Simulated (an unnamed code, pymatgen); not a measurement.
# What does LaRuS3 look like in a diffractometer?

```cif
data_sample
_cell_length_a 4.60143
_cell_length_b 4.60143
_cell_length_c 4.60143
_cell_angle_alpha 90.0000
_cell_angle_beta 90.0000
_cell_angle_gamma 90.0000
_space_group_name_H-M_alt 'Pm-3m'
_space_group_IT_number 221
loop_
_space_group_symop_operation_xyz
  'x,y,z'
  '-x,-y,-z'
  '-y,x,z'
  'y,-x,-z'
  '-x,-y,z'
  'x,y,-z'
  'y,-x,z'
  '-y,x,-z'
  'x,-y,-z'
  '-x,y,z'
  '-y,-x,-z'
  'y,x,z'
  '-x,y,-z'
  'x,-y,z'
  'y,x,-z'
  '-y,-x,z'
  'z,x,y'
  '-z,-x,-y'
  'z,-y,x'
  '-z,y,-x'
  'z,-x,-y'
  '-z,x,y'
  'z,y,-x'
  '-z,-y,x'
  '-z,x,-y'
  'z,-x,y'
  '-z,-y,-x'
  'z,y,x'
  '-z,-x,y'
  'z,x,-y'
  '-z,y,x'
  'z,-y,-x'
  'y,z,x'
  '-y,-z,-x'
  'x,z,-y'
  '-x,-z,y'
  '-y,z,-x'
  'y,-z,x'
  '-x,z,y'
  'x,-z,-y'
  '-y,-z,x'
  'y,z,-x'
  '-x,-z,-y'
  'x,z,y'
  'y,-z,-x'
  '-y,z,x'
  'x,-z,y'
  '-x,z,-y'
loop_
_atom_site_label
_atom_site_type_symbol
_atom_site_fract_x
_atom_site_fract_y
_atom_site_fract_z
_atom_site_occupancy
  La1 La 0.000000 0.000000 0.000000 1
  Ru1 Ru 0.500000 0.500000 0.500000 1
  S1 S 0.500000 0.000000 0.500000 1
```

A made-up structure: cell and coordinates come from a PBEsol relaxation of a made-up starting structure.

Q: Which lines appear with neutrons of λ = 1.225 Å between 0° and 90°, and how strong are they (lines of intensity 1 or more; isotropic B of 0.87 Å² (La), 0.89 Å² (Ru) and 1.22 Å² (S))?

| 2θ (°) | d (Å) | I | hkl |
| --- | --- | --- | --- |
| 15.299 | 4.6014 | 1.7 | 100 |
| 21.701 | 3.2537 | 100.0 | 110 |
| 26.659 | 2.6566 | 26.4 | 111 |
| 30.879 | 2.3007 | 88.4 | 200 |
| 34.632 | 2.0578 | 1.2 | 210 |
| 38.059 | 1.8785 | 64.2 | 211 |
| 44.233 | 1.6269 | 83.7 | 220 |
| 49.787 | 1.4551 | 37.2 | 310 |
| 52.397 | 1.3874 | 18.8 | 311 |
| 54.917 | 1.3283 | 35.4 | 222 |
| 59.743 | 1.2298 | 51.5 | 321 |
| 64.341 | 1.1504 | 19.0 | 400 |
| 68.769 | 1.0846 | 29.3 | 411, 330 |
| 70.932 | 1.0556 | 9.7 | 331 |
| 73.067 | 1.0289 | 58.2 | 420 |
| 77.268 | 0.9810 | 15.6 | 332 |
| 81.401 | 0.9393 | 46.8 | 422 |
| 85.490 | 0.9024 | 39.1 | 431, 510 |
| 87.524 | 0.8855 | 8.2 | 511, 333 |

The strongest lines are 110 at 21.70°, 200 at 30.88° and 220 at 44.23°. These are simulated lines (pymatgen; kinematic powder neutron diffraction, constant wavelength, bound coherent scattering lengths of natural elements, Lorentz factor 1/(sin² θ cos θ), nuclear scattering alone).

Intensity goes as |F|² × multiplicity × Lorentz factor, with F = Σ b exp(−B s²) × Σ exp 2πi(hx + ky + lz) over the elements, s = sin θ/λ (b in fm):

| hkl | s (Å⁻¹) | La: b·T × phase sum | Ru: b·T × phase sum | S: b·T × phase sum | abs F | m | L | I |
| --- | --- | --- | --- | --- | --- | --- | --- | --- |
| 110 | 0.154 | 8.07 × (1.00) | 6.88 × (1.00) | 2.77 × (-1.00) | 12.2 | 12 | 28.7 | 100.0 |
| 310 | 0.344 | 7.44 × (1.00) | 6.33 × (1.00) | 2.47 × (-1.00) | 11.3 | 24 | 6.2 | 37.2 |
| 200 | 0.217 | 7.91 × (1.00) | 6.74 × (1.00) | 2.69 × (3.00) | 22.7 | 6 | 14.6 | 88.4 |

For 110, |F| is 52 % of what all atoms in phase would give; for 310 it is 53 %.

Run times and hardware (LaRuS3), all on 4 threads of Arm Neoverse V1, shared host:

| program | run | level | atoms | k-mesh | cutoff | wall time |
| --- | --- | --- | --- | --- | --- | --- |
| pymatgen | neutron powder pattern | – | – | – | – | 1.5 s |
| unnamed code | cell relaxation | PBEsol | 5 | 6×6×6 | 420 eV | 5.5 s |

[Logs are printed without paths, hosts, clocks, repeated set-up lines and the standing remarks that a program may print on its own settings, such as how far it seeks lower states.]

[A formula made up here can match a known compound.]
